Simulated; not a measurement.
# What Hf (model cell, started as body-centred cubic) distorts into

Aim: this structure of Hf (model cell, started as body-centred cubic) is to be tested for unstable modes, and one is followed downhill.

Calculated with an electronic-structure code; DFT PBE, scalar-relativistic, plane waves, PAW; PAW set soft_1.

Report form: the programs' logs are mostly left out.

This is not the structure that Hf takes at ambient pressure and room temperature (hexagonal, No. 194); it is a model or a phase of other conditions.

## (1) The structure

The structure is cubic, space group Im-3m (No. 229). Conventional cell: a = 3.544 Å, b = 3.544 Å, c = 3.544 Å, α = 90.00°, β = 90.00°, γ = 90.00°. Nearest to Hf lie 8 Hf at 3.07 Å.

## (2) Response at finite wavevector

The cell comes from relaxations at this level that are not shown. Stability and thermal properties need the whole zone. Linear response on a 4×4×4 q mesh gives force constants as far as a supercell of that size would.

input.yaml

```yaml
crystal:
  lattice:
    - [-1.772003176, 1.772003176, 1.772003176]
    - [1.772003176, -1.772003176, 1.772003176]
    - [1.772003176, 1.772003176, -1.772003176]
  atoms:
    - { symbol: Hf, position: [0.0, 0.0, 0.0] }
kpoints:
  mp_grid: { grid: [16, 16, 16] }
hamiltonian:
  xc: pbe
  pseudopotentials: { kind: paw, paw: { folder: soft_1 } }
scf:
  occupations: { method: methfessel_paxton, width: 0.2 }
output:
  eigenvalues: true
phonons:
  method: dfpt
  qmesh: [4, 4, 4]
  temperatures: { t_max: 1000, t_step: 50 }
  qpath:
    path:
      - [[0.0, 0.0, 0.0], [0.5, -0.5, 0.5], [0.0, 0.0, 0.5], [0.0, 0.0, 0.0], [0.25, 0.25, 0.25], [0.5, -0.5, 0.5]]
      - [[0.25, 0.25, 0.25], [0.0, 0.0, 0.5]]
    npoints: 10
```

Run with:

```
$ dft run input.yaml --threads 4 --pin off --max-ram 16384MiB --backend cpu --events-out ev --progress --plain --runs-dir out
```

Run time: 2.7 min. Hardware: 4 threads of Arm Neoverse V2, shared host; peak memory 4 GiB.

This step gave:

* volume per atom: 22.26 Å³
* gap on the k-mesh: 0 eV
* sum-rule residual before enforcement: 1.03e-5 eV/Å²
* lowest frequency on the path: -91.56 cm⁻¹
* highest frequency on the path or at a solved wavevector: 130.0 cm⁻¹
* lowest mode on the q mesh (acoustic modes at Γ apart): -91.32 cm⁻¹

Frequencies (cm⁻¹) solved at each irreducible wavevector; negative means imaginary. Frequencies by wavevector, by row:

```tsv
q in reciprocal lattice units	star	mode 1	mode 2	mode 3
0 0 0	1	0	0	0
0 0 0.25	12	-49.5	56.4	90.3
0 0 -0.5	6	-91.3	89.5	93.3
0 0.25 0.25	24	-55.6	47.2	106.3
0.25 0.25 0.25	2	-53.9	-53.9	-53.9
0.25 0.25 -0.25	6	70.5	91.5	91.5
0.25 -0.5 -0.5	12	93.9	113.5	115.5
-0.5 -0.5 -0.5	1	130	130	130
```

Interpolated from a 4×4×4 q mesh. The phonon branches at the labelled points (cm⁻¹):

```tsv
point	branch 1	branch 2	branch 3
Γ	0	0	0
halfway	70	92	92
H	130	130	130
halfway	94	114	116
N	-91	90	93
halfway	-50	56	90
Γ	0	0	0
halfway	-48	-48	114
P	-54	-54	-54
halfway	82	101	101
H	130	130	130
jump to P	-54	-54	-54
halfway	-90	59	78
N	-91	90	93
```

Symmetry leaves 8 wavevectors to solve. The lowest mode among them, the acoustic zeros apart, lies at q = (0, 0, -0.5) and is imaginary, 91.3i cm⁻¹, so the energy falls along it.

## (3) The mode frozen in, largest atomic shift 0 Å

The mode followed lies at q = (0, 0, -0.5) with frequency 91.3i cm⁻¹, the softest among the wavevectors solved. At small amplitude the distorted cell has space group no. 63 by a symmetry search on the positions. The undistorted cell that holds it gives the zero of energy on the same k mesh.

System of this step: Hf (model cell, started as body-centred cubic). The structure is cubic, space group Im-3m (No. 229). The conventional cell has a = 3.544 Å, b = 3.544 Å, c = 3.544 Å, α = 90.00°, β = 90.00°, γ = 90.00°. Hf has 8 Hf at 3.07 Å nearest.

input.yaml, the sections that differ from step 2:

```yaml
crystal:
  lattice:
    - [-1.772003176, 1.772003176, 1.772003176]
    - [1.772003176, -1.772003176, 1.772003176]
    - [3.544006352, 3.544006352, 0.0]
  atoms:
    - { symbol: Hf, position: [0.0, 0.0, 0.0] }
    - { symbol: Hf, position: [0.5, 0.5, 0.5] }
kpoints:
  mp_grid: { grid: [14, 14, 8] }
output:
  forces: true
  stress: true
  eigenvalues: true
# hamiltonian, scf: as in step 2
# phonons: removed
```

Elapsed: 4 s, on 4 threads; peak memory 0.55 GiB; 15 s of CPU time.

This step gave:

```
pressure                         : 0.03309 GPa
energy from the undistorted cell : 0 meV/atom
```

The run ends at a pressure of 0.03 GPa.

## (4) The mode frozen in, largest atomic shift 0.32 Å

The atoms are moved along the unstable eigenvector, the largest shift by 0.32 Å, with the cell fixed.

input.yaml, the sections that differ from step 3:

```yaml
crystal:
  lattice:
    - [-1.772003176, 1.772003176, 1.772003176]
    - [1.772003176, -1.772003176, 1.772003176]
    - [3.544006352, 3.544006352, 0.0]
  atoms:
    - { symbol: Hf, position: [-0.063846999, 0.063846999, 0.0] }
    - { symbol: Hf, position: [0.563846999, 0.436153001, 0.5] }
output:
  forces: true
  stress: true
  eigenvalues: true
  write_density: true
  write_potential: true
  elf: true
  volumetric_format: npy
# kpoints, hamiltonian, scf: as in step 3
```

Wall time 5.8 s (4 threads); peak memory 0.56 GiB.

This step gave:

```yaml
pressure: 1.151 GPa
energy_from_the_undistorted_cell: -85.44 meV/atom
```

The energy, extrapolated to zero smearing, is -85.44 meV/atom against the undistorted cell.

The run ends at a pressure of 1.15 GPa, with forces up to 0.11 eV/Å.

## (5) Energy along the mode, all amplitudes (two of the runs are shown above)

An imaginary frequency means negative curvature, so the energy should fall and then rise again as anharmonic terms take over.

This step gave:

```yaml
depth_at_the_lowest_point_sampled: 85.44 meV/atom
largest_atomic_shift_at_that_point: 0.32 Å
```

Energy from the parent against largest atomic shift:

```tsv
largest atomic shift (Å)	energy from the parent (meV/atom)
0.000	0
0.040	-4.27
0.080	-15.9
0.140	-41.0
0.220	-73.2
0.320	-85.4
0.450	-25.9
0.600	147
```

Displacement at unit largest shift by atom:

```tsv
atom	x (Å)	y (Å)	z (Å)	size
Hf1	0.707	-0.707	0.000	1.000
Hf2	-0.707	0.707	0.000	1.000
```

The lowest of the steps tried is at 0.32 Å, 85.4 meV/atom below the parent; the bottom of the well need not coincide with a step.

## (6) Relaxation from the frozen mode

Starting from the lowest point found, all atoms and the cell are let go, so that strain and other modes of the same symmetry can join in.

input.yaml: that of step 4 with these lines changed.

```diff
@@ -19,5 +19,6 @@
   eigenvalues: true
-  write_density: true
-  write_potential: true
-  elf: true
-  volumetric_format: npy
+relax:
+  adjacent_minimum: "off"
+  f_tol: 0.002
+  max_steps: 120
+  cell: { stress_tol: 0.03 }
```

Wall time 48 s (4 threads); peak memory 0.6 GiB.

Relaxation path:

```tsv
step	energy less that of the first step (eV)	largest force component (eV/Å)	pressure (GPa)	volume (Å³)
1	0.0000	0.0780	1.15	44.51
2	-0.0734	0.1567	-0.39	45.22
3	-0.1280	0.0971	-0.45	45.34
4	-0.1749	0.0274	-0.18	45.16
5	-0.1878	0.0018	0.26	44.93
6	-0.1880	0.0003	-0.07	45.07
7	-0.1880	0.0001	-0.01	45.04
8*	-0.1889	0.0001	0.01	45.04
9	-0.1889	0.0001	0.00	45.05
10*	-0.1889	0.0001	0.00	45.05
```

Relaxation steps marked * repeat the geometry before them on a plane-wave basis chosen anew for their cell, so energy and pressure can jump there.

Forces are held to the 8 operations that the run works with; a distortion that breaks them can't arise in this run.

```tsv
cell as run	before	after	change
a (Å)	3.069	3.205	+4.4 %
b (Å)	3.069	3.205	+4.4 %
c (Å)	5.012	5.064	+1.0 %
γ (°)	109.47	120.00	+9.6 %
volume (Å³/atom)	22.26	22.52	+1.2 %
```

The atoms that moved most (Å, as changes of fractional coordinates times the final cell):

```tsv
atom	dx	dy	dz	length
Hf1	0.076	-0.076	0.000	0.108
Hf2	-0.076	0.076	0.000	0.108
```

The relaxed structure:

```
Hf
1.0
    -1.96270    1.96270    1.60251
     1.96270   -1.96270    1.60251
     3.58061    3.58061    0.00000
Hf
2
Direct
  0.91667 0.08333 0.00000
  0.58333 0.41667 0.50000
```

This step gave:

```yaml
pressure: 1.63e-4 GPa
volume_per_atom: 22.52 Å³
```

The distorted start has space group Cmcm; the relaxation ends in P6_3/mmc.

## (7) The new phase in its own primitive cell

The relaxed structure is symmetrised, reduced to its primitive cell and relaxed tightly, as its phonons need.

input.yaml, the sections that differ from step 6:

```yaml
crystal:
  lattice:
    - [3.2050562924, 0.0, 0.0]
    - [-1.6025281462, 2.7756601698, 0.0]
    - [0.0, 0.0, 5.0637519104]
  atoms:
    - { symbol: Hf, position: [0.6666666667, 0.3333333333, 0.75] }
    - { symbol: Hf, position: [0.3333333333, 0.6666666667, 0.25] }
kpoints:
  mp_grid: { grid: [15, 15, 8] }
relax:
  adjacent_minimum: "off"
  f_tol: 0.001
  max_steps: 60
  cell: { stress_tol: 0.01 }
# hamiltonian, scf, output: as in step 6
```

Elapsed: 9.9 s, on 4 threads; peak memory 0.46 GiB; 38 s of CPU time.

Little changed from the start: no atom moved by 0.005 Å and no cell edge by 0.1 %.

Numbers from this step:

| Quantity | Value |
| --- | --- |
| pressure | -4.21e-4 GPa |
| volume per atom | 22.53 Å³ |

The forces vanish by symmetry and the pressure is 0.000 GPa, within the tolerances set. The cell now holds 22.53 Å³/atom.

## (8) Modes of the new phase, k-mesh 15×15×8

A relaxed structure may still be a saddle point, so its zone-centre modes are computed. No field response is asked, since the mesh shows no gap.

input.yaml, the sections that differ from step 7:

```yaml
crystal:
  lattice:
    - [3.204998403, 0.0, 0.0]
    - [-1.6024992015, 2.7756100361, 0.0]
    - [0.0, 0.0, 5.0655910167]
  atoms:
    - { symbol: Hf, position: [0.6666666667, 0.3333333333, 0.75] }
    - { symbol: Hf, position: [0.3333333333, 0.6666666667, 0.25] }
output:
  eigenvalues: true
phonons:
  method: dfpt
# kpoints, hamiltonian, scf: as in step 7
# relax: removed
```

Run time: 29 s. Hardware: 4 threads; peak memory 1.6 GiB.

Numbers from this step:

```yaml
sum_rule_residual_before_enforcement: 3.38e-5 eV/Å²
point_group: 6/mmm
highest_optical_mode_at_the_zone_centre_no_lo_to_term: 97.05 cm⁻¹
lowest_optical_zone_centre_mode: 81.58 cm⁻¹
```

Patterns of degenerate modes are one choice out of their space. Modes at Γ:

```tsv
mode	frequency (cm⁻¹)	symmetry
1	0.0	acoustic
2	0.0	acoustic
3	0.0	acoustic
4	81.6	E2g
5	81.6	E2g
6	97.0	B1g
```

Displacements in mode 5 (81.6 cm⁻¹), the largest set to 1:
```
Hf1  1.00  0.00  0.00
Hf2 -1.00  0.00  0.00
```

Displacements in mode 6 (97.0 cm⁻¹), the largest set to 1:
```
Hf1  0.00  0.00 -1.00
Hf2  0.00  0.00  1.00
```

Before it was imposed, the acoustic sum rule was missed by 3.4e-5 eV/Å². Small misses are needed for a sound result but don't prove that mesh and cutoff are converged. The lowest optical mode is real, 81.6 cm⁻¹.

## (9) What came out

| Quantity | Value |
| --- | --- |
| unstable mode of the parent | q = (0, 0, -0.5), 91i cm⁻¹ |
| depth at the lowest point sampled | 85.4 meV/atom |
| largest atomic shift at that point | 0.32 Å |
| space group reached (within 0.01 Å) | P6_3/mmc |
| energy gained over the parent (first relaxation, on the mesh of the frozen mode) | 180 meV/atom |
| volume per atom, phase reached | 22.5 Å³ |
| lowest optical zone-centre mode, phase reached | 81.6 cm⁻¹ |
| highest optical mode at the zone centre (no LO-TO term), phase reached | 97.0 cm⁻¹ |

Along this mode the structure falls into P6_3/mmc, 180 meV/atom below the parent. At the parent's cell the well is 85.44 meV/atom deep on the steps tried, with its lowest point at a shift of 0.32 Å. Relaxing atoms and cell changes the gain by +94.88 meV/atom against the lowest step (energies at zero smearing). The new phase has no imaginary mode at the zone centre of its cell; other wavevectors were not checked. Of the 2 patterns followed to their end from this parent, this one reaches the lowest energy. Each path keeps the symmetry of its pattern, so a lower phase may lie along a pattern not tried. With no gap, or one that is small against the smearing, the frequencies hang on the k mesh and the smearing, most of all near Kohn anomalies. Spin-orbit coupling is left out, which can matter for the heavy elements here. The starting cell was built on a prototype and not taken from a measurement, so the phase need not exist.

[Logs are printed without paths, hosts, clocks, repeated set-up lines and the standing remarks that a program may print on its own settings, such as how far it seeks lower states.]

[Hosts, paths, dates, database ids (printed as entryN), source tags and the programs' standing remarks are cut or masked in the printed files.]
